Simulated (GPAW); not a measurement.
Consider GaAs (zinc-blende (GaAs)1-x(InAs)x, x = 0, F-43m).

```cif
data_structure
_symmetry_space_group_name_H-M 'P 1'
_symmetry_Int_Tables_number 1
_cell_length_a 7.9945
_cell_length_b 7.9945
_cell_length_c 7.9945
_cell_angle_alpha 60.000
_cell_angle_beta 60.000
_cell_angle_gamma 60.000
_cell_volume 361.30
loop_
_atom_site_label
_atom_site_type_symbol
_atom_site_fract_x
_atom_site_fract_y
_atom_site_fract_z
_atom_site_occupancy
Ga1 Ga 0.00000 0.00000 0.00000 1
As2 As 0.12500 0.12500 0.12500 1
Ga3 Ga 0.00000 0.00000 0.50000 1
As4 As 0.12500 0.12500 0.62500 1
Ga5 Ga 0.00000 0.50000 0.00000 1
As6 As 0.12500 0.62500 0.12500 1
Ga7 Ga 0.00000 0.50000 0.50000 1
As8 As 0.12500 0.62500 0.62500 1
Ga9 Ga 0.50000 0.00000 0.00000 1
As10 As 0.62500 0.12500 0.12500 1
Ga11 Ga 0.50000 0.00000 0.50000 1
As12 As 0.62500 0.12500 0.62500 1
Ga13 Ga 0.50000 0.50000 0.00000 1
As14 As 0.62500 0.62500 0.12500 1
Ga15 Ga 0.50000 0.50000 0.50000 1
As16 As 0.62500 0.62500 0.62500 1
```

Absorber: atom 2, with 4 Ga at 2.45 Å (tetrahedral). Method: GPAW, PBE, excited-electron core hole (neutral cell), 16-atom cell with 8.0 Å between holes, 4×4×4 k points, dipole transitions, Gaussian full width 2.14 eV up to 4 eV, rising linearly to 3.5 eV at 25 eV.

Question: Predict the near-edge structure at the As K edge.

Main maxima up to 27 eV above the zero (height): 4.6 eV (1.51), 7.4 eV (1.29), 13.4 eV (0.84), 18.6 eV (0.91) and 25.6 eV (1.07). A K edge sees empty p states on the absorber. 

The As K spectrum (energy from the bottom of the conduction band, which holds the excited electron; intensity scaled to a mean of 1 over the first 20 eV):

```csv
E (eV),intensity
-2.00,0.00
-1.25,0.01
-0.50,0.07
0.25,0.30
1.00,0.72
1.75,1.11
2.50,1.22
3.25,1.26
4.00,1.43
4.75,1.50
5.50,1.34
6.25,1.23
7.00,1.27
7.75,1.28
8.50,1.21
9.25,1.11
10.00,0.99
10.75,0.86
11.50,0.80
12.25,0.81
13.00,0.84
13.75,0.84
14.50,0.80
15.25,0.75
16.00,0.73
16.75,0.77
17.50,0.85
18.25,0.91
19.00,0.91
19.75,0.88
20.50,0.88
21.25,0.90
22.00,0.90
22.75,0.88
23.50,0.90
24.25,0.96
25.00,1.04
25.75,1.07
26.50,1.01
27.25,0.88
```

The script folds with a Gaussian, whereas the core hole's own line is a Lorentzian, so the onset is too steep and the first peak too high. Lifetime broadening is put in by hand, and intensities beyond about 20 eV depend on it and on the partial waves.

Wall times of the underlying runs (GPAW, PBE, GaAs, 16 atoms, cutoff 400 eV), all on 4 MPI ranks of Intel Xeon Platinum 8488C (Sapphire Rapids), shared host:

| run | k-mesh | spectrum's k-mesh | empty bands | core hole | wall time |
| --- | --- | --- | --- | --- | --- |
| SCF | 4×4×4 | – | – | – | 30 s |
| core-level spectrum | 3×3×3 | 4×4×4 | 185 | XCH | 1.8 min |

[Banner, clock and machine lines of the logs are left out without a mark of their own.]

[Logs are printed without paths, hosts, clocks, repeated set-up lines and the standing remarks that a program may print on its own settings, such as how far it seeks lower states.]

[Hosts, paths, dates, database ids (printed as entryN), source tags and the programs' standing remarks are cut or masked in the printed files.]

[Lists of maxima count a maximum above −3 eV only where it reaches 4 % of the highest in the window and stands out from its surroundings by 2 % of it (1.5 % where it reaches 55 %); shoulders and weaker maxima are passed over, and of the rest the first, up to two pre-edge ones and the few strongest are named.]
